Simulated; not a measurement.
## How many bands does the GW gap of Si2MoN4 (MoSi2N4-type monolayer) need?

How do accuracy and time trade against each other in G0W0 on Si2MoN4 (MoSi2N4-type monolayer)?

Calculated with an electronic-structure code; G0W0 on PBEsol, plane waves, PAW.

### Step 1. The starting structure

The cell holds 7 atoms: 1 Mo, 4 N and 2 Si. Cell: a = 2.890 Å, b = 2.890 Å, c = 37.100 Å, α = 90.0°, β = 90.0°, γ = 120.0°. Vacuum lies along c.

Structure file:

```xyz
7
Lattice="2.8899 0.0000 0.0000 -1.4449 2.5027 0.0000 0.0000 0.0000 37.1000" Properties=species:S:1:pos:R:3
Mo    0.0000    0.0000   18.5500
N     0.0000    1.6685   19.7854
N     0.0000    1.6685   17.3146
Si    0.0000    1.6685   21.5255
Si    0.0000    1.6685   15.5745
N     1.4449    0.8342   22.0341
N     1.4449    0.8342   15.0659
```

The structure was relaxed with PBEsol. The runs that relaxed it are not among those shown. The default PAW set here is soft_2. Its files were made with PBE. The Coulomb interaction is cut off across the vacuum.

### Step 2. 115 empty bands, screening to 33 eV

Now the one-shot GW correction: screening in the RPA, then the self-energy of the levels asked for.

File input.yaml:

```yaml
crystal:
  lattice:
    - [2.8898995582, 0.0, 0.0]
    - [-1.4449497791, 2.5027264318, 0.0]
    - [0.0, 0.0, 37.1]
  atoms:
    - { symbol: Mo, position: [0.0, 0.0, 0.5] }
    - { symbol: "N", position: [0.3333333333, 0.6666666667, 0.5332982287] }
    - { symbol: "N", position: [0.3333333333, 0.6666666667, 0.4667017713] }
    - { symbol: Si, position: [0.3333333333, 0.6666666667, 0.5802011075] }
    - { symbol: Si, position: [0.3333333333, 0.6666666667, 0.4197988925] }
    - { symbol: "N", position: [0.6666666667, 0.3333333333, 0.5939103712] }
    - { symbol: "N", position: [0.6666666667, 0.3333333333, 0.4060896288] }
  periodic: [true, true, false]
kpoints:
  mp_grid: { grid: [9, 9, 1] }
hamiltonian:
  xc: pbesol
scf:
  occupations: { method: fixed }
gw:
  n_empty_bands: 115
  ecut_chi: 33.0
  qp_bands: [v2, c2]
  qp_kpoints: band_edges
  screening: { model: contour_deformation }
```

Command:

```bash
$ dft run input.yaml --threads 3 --pin off --max-ram 92160MiB --backend cuda --events-out ev --progress --plain --runs-dir out --devices 1 --max-vram 13GiB
```

Numbers of over 12 decimals in the logs are rounded to 6 here.

The program printed:

```text
GPUs: using 1 of 1 available (devices: 1).
Engine: dft, x86_64-unknown-linux-gnu
Pseudopotentials: kind: paw
Pseudopotential: Mo, paw, valence charge 14, recommended cutoff 420 eV (normal), Mo.paw
Pseudopotential: N, paw, valence charge 5, recommended cutoff 420 eV (normal), N.paw
Pseudopotential: Si, paw, valence charge 4, recommended cutoff 420 eV (normal), Si.paw
Functional definition: PBEsol
  exchange = pbesol_x
  correlation = pbesol_c
device memory: the entry about to start is reckoned to put 1.6 GiB on a device that reports 30.9 GiB free (of which the cap on the GPU budget leaves the run 13.0 GiB)
GPU FFT provider: cuFFT
GPU libraries: cuBLAS 13.8.2, cuFFT 12.4.0, cuSOLVER 12.3.4
Crystal: 7 atoms, lattice volume = 268.330 Å³
Basis set: ecut = 420 eV, 5259 PW (Γ)
Bands: 28, of which v1, the nominal top of the filled ones, is band 21 counted from 1 (20 counted from 0)
Symmetry: 12 space group operations
Space group: P-6m2 (ITA 187), of the structure as read, at distance tolerance 6.4e-5 Å
k-points: 12 of 81 (time reversal used)
Non-local potential: Mo, projectors of the file, l = 0: 3, l = 1: 2, l = 2: 2, l = 3: 1
Non-local potential: N, projectors of the file, l = 0: 2, l = 1: 2, l = 2: 1
Non-local potential: Si, projectors of the file, l = 0: 2, l = 1: 2, l = 2: 2
PAW form: soft (Blöchl's): semilocal exchange-correlation on the pseudo side does not see the compensation charge
PAW frozen core: Mo, regenerated for the run's functional, and the local potential with it (the file was generated under x = pbe(κ = 0.804, μ = 0.219515), c = pbe(β = 0.066725))
PAW frozen core: N, regenerated for the run's functional, and the local potential with it (the file was generated under x = pbe(κ = 0.804, μ = 0.219515), c = pbe(β = 0.066725))
PAW frozen core: Si, regenerated for the run's functional, and the local potential with it (the file was generated under x = pbe(κ = 0.804, μ = 0.219515), c = pbe(β = 0.066725))
PAW one-centre angular grid: Mo, 590 points (default); XC on 64 Gauss nodes
PAW one-centre angular grid: N, 110 points (default); XC on 64 Gauss nodes
PAW one-centre angular grid: Si, 110 points (default); XC on 64 Gauss nodes
Initial density: superposition of atomic densities (neutral atoms: chi_scale 0, normalization atom), corrected by the library's trained network
Initial wavefunctions: pseudopotential atomic-orbital guess
GPU buffer pool allocated for 100000 grid points (all kernels)
GPU transforms: local potential and band sums: pruned to the plane-wave sphere, on 20×20×250
Functional: x = pbesol(κ = 0.804, μ = 0.123457), c = pbesol(β = 0.046)
SCF iter   1: F=—  HF=-7661.918892 eV  |F-HF|=—  |Δ(HF+E_count)|=         —  Δρ=6.74e-3  dr2=1.08e-1  ethr=1.77e-3  ⟨swp⟩=8.0  Hψ=2291  notcnv=0  defer=59
preconditioner: auto → Resta (q_TF=auto, 2.003 Å⁻¹)  ε∞=2.2  [insulator: Δε(μ)=1.755 eV  Ē_g=11.836 eV  n_scr=22 (ndim 8)  ℏωp=13.2 eV  f_vac=0.722  ε∞_Penn≈2.2  vacuum switching on, ρ_ref=1.0e-2 e/Å³]
SCF iter   2: F=—  HF=-7661.894859 eV  |F-HF|=—  |Δ(HF+E_count)|=   2.40e-2  Δρ=2.32e-3  dr2=1.33e-2  ethr=2.57e-4  ⟨swp⟩=3.7  Hψ=846  notcnv=0  defer=60
SCF iter   3: F=—  HF=-7661.895562 eV  |F-HF|=—  |Δ(HF+E_count)|=   7.03e-4  Δρ=1.42e-3  dr2=5.76e-3  ethr=3.16e-5  ⟨swp⟩=3.5  Hψ=733  notcnv=0  defer=60
SCF iter   4: F=—  HF=-7661.895305 eV  |F-HF|=—  |Δ(HF+E_count)|=   2.58e-4  Δρ=6.55e-4  dr2=6.60e-4  ethr=1.37e-5  ⟨swp⟩=2.9  Hψ=482  notcnv=0  defer=60
SCF iter   5: F=—  HF=-7661.895938 eV  |F-HF|=—  |Δ(HF+E_count)|=   6.33e-4  Δρ=2.53e-4  dr2=1.94e-4  ethr=1.57e-6  ⟨swp⟩=3.5  Hψ=764  notcnv=0  defer=60
SCF iter   6: F=—  HF=-7661.895914 eV  |F-HF|=—  |Δ(HF+E_count)|=   2.35e-5  Δρ=9.02e-5  dr2=2.79e-5  ethr=4.61e-7  ⟨swp⟩=3.8  Hψ=697  notcnv=0  defer=60
SCF iter   7: F=—  HF=-7661.895917 eV  |F-HF|=—  |Δ(HF+E_count)|=   3.20e-6  Δρ=3.12e-5  dr2=5.32e-6  ethr=6.64e-8  ⟨swp⟩=3.5  Hψ=735  notcnv=0  defer=60
SCF iter   8: F=—  HF=-7661.895917 eV  |F-HF|=—  |Δ(HF+E_count)|=   1.41e-7  Δρ=1.45e-5  dr2=8.67e-7  ethr=1.27e-8  ⟨swp⟩=2.2  Hψ=484  notcnv=0  defer=60
SCF iter   9: F=-7661.895917 eV  HF=-7661.895917 eV  |F-HF|=3.59e-8  |Δ(HF+E_count)|=   9.13e-9  Δρ=3.67e-6  dr2=4.55e-8  ethr=2.38e-10  ⟨swp⟩=21.2  Hψ=2526  notcnv=0
SCF 1 converged in 9 iterations: F = -7661.895917 eV  dr2 = 4.55e-8
  greatest PAW one-centre occupation: 0.999 electrons in one spin orbital (limit 2), on the Mo atom at site 0 (counted from 0), in its partial waves of l = 0
device memory: the entry about to start is reckoned to put 1.7 GiB (of the 1.8 GiB reckoned in all, the device holds 0.2 GiB already) on a device that reports 36.5 GiB free (of which the cap on the GPU budget leaves the run 12.9 GiB)
NSCF: frozen V_eff on 12 k-points, pencils in batches of 32, up to order 112
the band table was solved once the SCF had ended and its energy, with any forces and stress, was formed, with the checks that follow a solve (2491 applications of the Hamiltonian). They found nothing against the state; the energy, forces and stress were not computed again (output.eigenvalues in the input reference)
device memory: the entry about to start is reckoned to put 4.4 GiB on a device that reports 36.0 GiB free (of which the cap on the GPU budget leaves the run 13.0 GiB)
NSCF: frozen V_eff on 12 k-points
G₀W₀ screening: q 1/12
[... further progress lines ...]
device memory: the entry about to start is reckoned to put 0.7 GiB on a device that reports 43.6 GiB free (of which the cap on the GPU budget leaves the run 13.0 GiB)
NSCF: frozen V_eff on 1 k-points
SCF converged after 9 iterations
Free energy (F): -7661.895917 eV
Harris-Foulkes:  -7661.895917 eV  (|F-HF|=3.59e-8)
Internal energy: -7661.895917 eV  (E = F + TS)
E sigma→0 (E₀):  -7661.895917 eV
Fermi energy:    -5.384460 eV
--- Per-component energies (eV) ---
  E_band       = -816.713145
  E_kinetic    = 1063.996632
  E_local      = -149067.116182  (includes V_loc(G=0)·N_el)
  E_nonlocal   = 374.317396
  E_hartree    = 73836.451884
  E_xc         = -535.408371
  E_vxc        = -633.553168  (∫ρ·V_xc dr)
  E_paw        = -4632.232862  (= ΣΔE_a)
  E_vpaw       = -227.245280  (= ΣTr[D̂ρ^β])
  E_aug_tail   = 0.000480  (compensation charges beyond the density's cutoff)
  E_ewald      = 71297.710290
  E_core_change = 0.384816  (= ΣΔE_core)
  E_smearing   = -0.000000  (= −TS)
  E_closure    = -0.000000  (closes the sum)
  Σ components = -7661.895917   (vs F -7661.895917, Δ=0.00e0)
--- Band table (eV; the first three rows and the last of 12) ---
  k-point 0: bands = [... 17 lower, -8.0335, -8.0335, -7.7591, -5.3845, -2.5576, -2.5576, -2.2700, -2.2700, ... 3 higher]
  k-point 1: bands = [... 17 lower, -8.2902, -8.2677, -7.5586, -5.6481, -2.7361, -2.6021, -2.3486, -1.9397, ... 3 higher]
  k-point 2: bands = [... 17 lower, -8.6907, -8.6169, -7.6878, -6.3901, -2.6625, -2.6465, -2.0685, -1.2386, ... 3 higher]
  k-point 11: bands = [... 17 lower, -8.4715, -8.0377, -7.6672, -5.7561, -3.6563, -1.2558, -0.3895, -0.3229, ... 3 higher]
  ° read free of the cell's end (the report's vacuum.weakly_bound_levels)
--- G₀W₀: contour deformation, 6 samples at zero and on the imaginary axis and 2 off it, 81 q-points, 115 empty bands' worth ---
  eigenvalues of the whole cell's RPA ε∞ on this k-mesh (on a slab, of 1 + 4πα/V) = 1.2061, 3.1764, 3.1764; static W/v taken at q = 0 is 0.498411
  gw.qp_kpoints: band_edges: 9 of 12 stored k-points solved, in 1 pass; an edge of the gap read off the rows below is read off those points alone
    valence top: of the k-points left out ik 7 came nearest to being solved in a further pass, in band 21 (counted from 1, as in the quasiparticle table): it holds the edge there only if its correction is more favourable than any solved in that band by at least 1.085 eV; those differ by 0.289 eV
    conduction bottom: of the k-points left out ik 9 came nearest to being solved in a further pass, in band 22 (counted from 1, as in the quasiparticle table): it holds the edge there only if its correction is more favourable than any solved in that band by at least 0.718 eV; those differ by 0.355 eV
  `?` marks the rows in doubt; gw_qp.tsv's column doubts and the gw_qp event give each row's grounds
    ik  band        ε_KS         Σx   Σc(E_QP)       V_xc       Z   E_QP_lin       E_QP  E_QP is
     0    20     -7.7591   -21.1349     3.6899   -17.2714  0.7681    -7.9332    -7.9326  root
     0    21     -5.3845   -20.9103     1.5642   -19.9156  0.7692    -4.8189    -4.8150  root
     0    22     -2.5576   -15.1575    -3.4656   -20.1780  0.7619    -0.9248    -1.0026  root
     0    23     -2.5576   -15.1575    -3.4656   -20.1780  0.7619    -0.9248    -1.0026  root
     1    20     -7.5586   -21.6047     3.6815   -17.9038  0.7687    -7.5780    -7.5780  root
     1    21     -5.6481   -20.9983     1.7654   -19.7902  0.7665    -5.0948    -5.0908  root
     1    22     -2.7361   -14.4334    -3.4642   -19.3727  0.7705    -1.2002    -1.2610  root
     1    23     -2.6021   -15.2737    -3.4885   -20.3219  0.7622    -0.9642    -1.0423  root
     2    20     -7.6878   -21.3843     3.7153   -17.5830  0.7663    -7.7739    -7.7738  root
     2    21     -6.3901   -20.5804     1.9558   -19.1293  0.7601    -5.8894    -5.8854  root
     2    22     -2.6625   -15.5962    -3.6171   -20.7970  0.7622    -0.9978    -1.0789  root
     2    23     -2.6465   -14.7196    -3.5112   -19.7098  0.7685    -1.1035    -1.1675  root
     3    20     -7.6045   -21.2443     3.7236   -17.3449  0.7666    -7.7809    -7.7803  root
     3    21     -6.6881   -20.2270     2.0621   -18.5838  0.7611    -6.2721    -6.2692  root
     3    22     -2.5524   -16.2478    -3.9344   -21.8199  0.7586    -0.8168    -0.9148  root
     3    23     -2.5149   -14.1813    -3.7466   -19.4269  0.7682    -0.9454    -1.0158  root
     4    20     -7.3937   -21.3644     3.7715   -17.3782  0.7683    -7.6093    -7.6085  root
     4    21     -6.4954   -20.0773     2.0131   -18.4426  0.7680    -6.1193    -6.1171  root
     4    22     -2.9732    -8.7152    -3.8991   -13.8972  0.8033    -1.6555    -1.6903  root
     4    23     -2.5352   -10.1454    -3.9412   -15.4923  0.7903    -1.0785    -1.1296  root
     5    20     -7.5562   -21.7738     3.6984   -18.1098  0.7673    -7.5219    -7.5218  root
     5    21     -6.1742   -20.8212     1.9403   -19.4051  0.7619    -5.6541    -5.6500  root
     5    22     -2.7646   -14.8622    -3.4738   -19.8362  0.7687    -1.2005    -1.2645  root
     5    23     -2.5632   -15.3576    -3.5816   -20.4869  0.7623    -0.9379    -1.0155  root
     8    20     -7.3875   -21.5169     3.8030   -17.5150  0.7680    -7.5871    -7.5864  root
     8    21     -6.2947   -20.6253     1.9832   -19.1181  0.7680    -5.8219    -5.8186  root
     8    22     -2.6605   -16.9428    -3.7567   -22.3247  0.7551    -0.9391    -1.0352  root
     8    23     -2.4178    -9.2698    -4.0267   -14.6380  0.7960    -1.0333    -1.0762  root
    10    20     -7.7315   -21.3901     3.8405   -17.3019  0.7643    -7.9804    -7.9792  root
    10    21     -6.1285   -20.8617     1.7791   -19.6656  0.7672    -5.5500    -5.5455  root
    10    22     -3.1347   -17.1685    -3.1778   -21.9243  0.7611    -1.4827    -1.5567  root
    10    23     -1.4415   -16.0771    -4.6178   -22.2817  0.7410     0.2636     0.1453  root ?
    11    20     -7.6672   -20.9708     3.5157   -17.2084  0.7666    -7.9151    -7.9139  root
    11    21     -5.7561   -20.7891     1.4437   -20.0124  0.7712    -5.0940    -5.0890  root
    11    22     -3.6563   -17.2375    -2.7621   -21.5391  0.7660    -2.0539    -2.1169  root
    11    23     -1.2558   -15.9517    -4.7025   -22.2125  0.7388     0.4165     0.3025  root ?
```

It took 20 s on 1 × NVIDIA H100 80GB HBM3 (shared by 6 runs) with 3 threads of AMD EPYC 7R13 (Zen 3), shared host; peak memory 1.3 GiB; 32 s of CPU time.

This step gave:

```yaml
bands_summed: 136
plane_waves_in_the_screening_matrix: 149
q_points_in_the_mesh: 81
g0w0_gap_on_the_mesh: 2.698 eV
k_of_the_valence_top: 0, 0, 0
k_of_the_conduction_bottom: 0.3333, 0.3333, 0
starting_gap_on_the_mesh: 1.728 eV
z_at_the_valence_top: 0.7692
z_at_the_conduction_bottom: 0.7660
least_direct_g0w0_gap_on_the_computed_points: 2.972 eV
```

The gap on the mesh goes from 1.73 eV to 2.70 eV, a correction of +0.97 eV. Between the two edge states, bare exchange in place of the xc potential would open the gap by 5.30 eV, and correlation takes back 4.33 eV.

### Step 3. 326 empty bands, screening to 66 eV

Bands and screening cutoff are moved together, since each hides the error of the other.

Changes to input.yaml since step 2:

```diff
@@ -21,4 +21,4 @@
 gw:
-  n_empty_bands: 115
-  ecut_chi: 33.0
+  n_empty_bands: 326
+  ecut_chi: 66.0
   qp_bands: [v2, c2]
```

The program printed:

```text
GPUs: using 1 of 1 available (devices: 1).
[...]
GPU FFT provider: cuFFT
GPU libraries: cuBLAS 13.8.2, cuFFT 12.4.0, cuSOLVER 12.3.4
Crystal: 7 atoms, lattice volume = 268.330 Å³
Basis set: ecut = 420 eV, 5259 PW (Γ)
Bands: 28, of which v1, the nominal top of the filled ones, is band 21 counted from 1 (20 counted from 0)
Symmetry: 12 space group operations
[...]
k-points: 12 of 81 (time reversal used)
[...]
GPU buffer pool allocated for 100000 grid points (all kernels)
[...]
SCF iter   1: F=—  HF=-7661.918892 eV  |F-HF|=—  |Δ(HF+E_count)|=         —  Δρ=6.74e-3  dr2=1.08e-1  ethr=1.77e-3  ⟨swp⟩=8.0  Hψ=2291  notcnv=0  defer=59
[...]
SCF iter   9: F=-7661.895917 eV  HF=-7661.895917 eV  |F-HF|=3.59e-8  |Δ(HF+E_count)|=   9.13e-9  Δρ=3.67e-6  dr2=4.55e-8  ethr=2.38e-10  ⟨swp⟩=21.2  Hψ=2526  notcnv=0
SCF 1 converged in 9 iterations: F = -7661.895917 eV  dr2 = 4.55e-8
[...]
NSCF: frozen V_eff on 12 k-points, pencils in batches of 32, up to order 112
[...]
NSCF: frozen V_eff on 12 k-points
G₀W₀ screening: q 1/12
[... further progress lines ...]
[...]
SCF converged after 9 iterations
Free energy (F): -7661.895917 eV
[...]
Internal energy: -7661.895917 eV  (E = F + TS)
E sigma→0 (E₀):  -7661.895917 eV
Fermi energy:    -5.384460 eV
[...]
--- Band table (eV; the first three rows and the last of 12) ---
  k-point 0: bands = [... 17 lower, -8.0335, -8.0335, -7.7591, -5.3845, -2.5576, -2.5576, -2.2700, -2.2700, ... 3 higher]
  k-point 1: bands = [... 17 lower, -8.2902, -8.2677, -7.5586, -5.6481, -2.7361, -2.6021, -2.3486, -1.9397, ... 3 higher]
  k-point 2: bands = [... 17 lower, -8.6907, -8.6169, -7.6878, -6.3901, -2.6625, -2.6465, -2.0685, -1.2386, ... 3 higher]
  k-point 11: bands = [... 17 lower, -8.4715, -8.0377, -7.6672, -5.7561, -3.6563, -1.2558, -0.3895, -0.3229, ... 3 higher]
  ° read free of the cell's end (the report's vacuum.weakly_bound_levels)
[...]
bands read: the sum over 347 bands ends inside a degenerate multiplet in 1 slot, whose members it reads at an even weight; the widest, k=0: bands 347 to 348 (counted from 1) at 1/2 each
[...]
0    20     -7.7591   -21.1349     3.5015   -17.2714  0.7587    -8.1235    -8.1210  root
     0    21     -5.3845   -20.9103     1.1773   -19.9156  0.7602    -5.2023    -5.2019  root
     0    22     -2.5576   -15.1575    -3.8740   -20.1780  0.7512    -1.3789    -1.4110  root
     0    23     -2.5576   -15.1575    -3.8740   -20.1780  0.7512    -1.3789    -1.4110  root
     1    20     -7.5586   -21.6047     3.4597   -17.9038  0.7586    -7.8010    -7.7998  root
     1    21     -5.6481   -20.9983     1.3721   -19.7902  0.7575    -5.4845    -5.4841  root
     1    22     -2.7361   -14.4334    -3.8398   -19.3727  0.7607    -1.6094    -1.6366  root
     1    23     -2.6021   -15.2737    -3.9012   -20.3219  0.7516    -1.4232    -1.4551  root
[...]
11    20     -7.6672   -20.9708     3.2622   -17.2084  0.7574    -8.1725    -8.1674  root
    11    21     -5.7561   -20.7891     1.0196   -20.0124  0.7612    -5.5138    -5.5131  root
    11    22     -3.6563   -17.2375    -3.2128   -21.5391  0.7565    -2.5453    -2.5675  root
    11    23     -1.2558   -15.9517    -5.1164   -22.2125  0.7303    -0.0610    -0.1115  root
```

It took 46 s on 1 × NVIDIA H100 80GB HBM3 (shared by 6 runs) with 3 threads; peak memory 1.7 GiB.

Numbers from this step:

| Quantity | Value |
| --- | --- |
| bands summed | 347 |
| plane waves in the screening matrix | 283 |
| q-points in the mesh | 81 |
| G0W0 gap on the mesh | 2.634 eV |
| k of the valence top | 0, 0, 0 |
| k of the conduction bottom | 0.3333, 0.3333, 0 |
| starting gap on the mesh | 1.728 eV |
| Z at the valence top | 0.7602 |
| Z at the conduction bottom | 0.7565 |
| least direct G0W0 gap on the computed points | 2.946 eV |

Against the run with 9×9×1 mesh, 115 empty bands, screening to 33 eV, the gap moves by −0.06 eV.

### Step 4. 702 empty bands, screening to 110 eV

Changes to input.yaml since step 3:

```diff
@@ -20,5 +20,6 @@
   occupations: { method: fixed }
+  convergence: { dr2_threshold: 1.0e-10 }
 gw:
-  n_empty_bands: 326
-  ecut_chi: 66.0
+  n_empty_bands: 702
+  ecut_chi: 110.0
   qp_bands: [v2, c2]
```

The program printed:

```text
GPUs: using 1 of 1 available (devices: 1).
[...]
GPU FFT provider: cuFFT
GPU libraries: cuBLAS 13.8.2, cuFFT 12.4.0, cuSOLVER 12.3.4
Crystal: 7 atoms, lattice volume = 268.330 Å³
Basis set: ecut = 420 eV, 5259 PW (Γ)
Bands: 28, of which v1, the nominal top of the filled ones, is band 21 counted from 1 (20 counted from 0)
Symmetry: 12 space group operations
[...]
k-points: 12 of 81 (time reversal used)
[...]
1    23     -2.6021   -15.2737    -4.1829   -20.3219  0.7468    -1.7205    -1.7368  root
[...]
11    20     -7.6672   -20.9708     3.0152   -17.2084  0.7530    -8.4265    -8.4144  root
    11    21     -5.7561   -20.7890     0.7318   -20.0124  0.7569    -5.8009    -5.8009  root
    11    22     -3.6563   -17.2374    -3.4619   -21.5390  0.7507    -2.8047    -2.8166  root
    11    23     -1.2558   -15.9516    -5.3571   -22.2124  0.7244    -0.3240    -0.3521  root
[key lines of the parts left out:]
SCF converged after 12 iterations
Free energy (F): -7661.895917 eV
Fermi energy:    -5.384465 eV
```

It took 2.6 min on 1 × NVIDIA H100 80GB HBM3 (shared by 6 runs) with 3 threads; peak memory 3.1 GiB.

Numbers from this step:

- bands summed: 723
- plane waves in the screening matrix: 765
- G0W0 gap on the mesh: 2.654 eV
- k of the valence top: 0, 0, 0
- k of the conduction bottom: 0.3333, 0.3333, 0
- starting gap on the mesh: 1.728 eV
- least direct G0W0 gap on the computed points: 2.984 eV

Against the run with 9×9×1 mesh, 326 empty bands, screening to 66 eV, the gap moves by +0.020 eV.

(Continued in part 2 of 2.)

[Paths, hosts, dates, memory and timing lines, banners, echoed tables and standing remarks are left out of the program output.]

[Logs are printed without paths, hosts, clocks, repeated set-up lines and the standing remarks that a program may print on its own settings, such as how far it seeks lower states.]

[Runs of the session that timed out or met a known fault of the program may be left out.]

[Cells called generated may have been cut or substituted from an entry of the Crystallography Open Database or the Materials Project.]

[Hosts, paths, dates, database ids (printed as entryN), source tags and the programs' standing remarks are cut or masked in the printed files.]
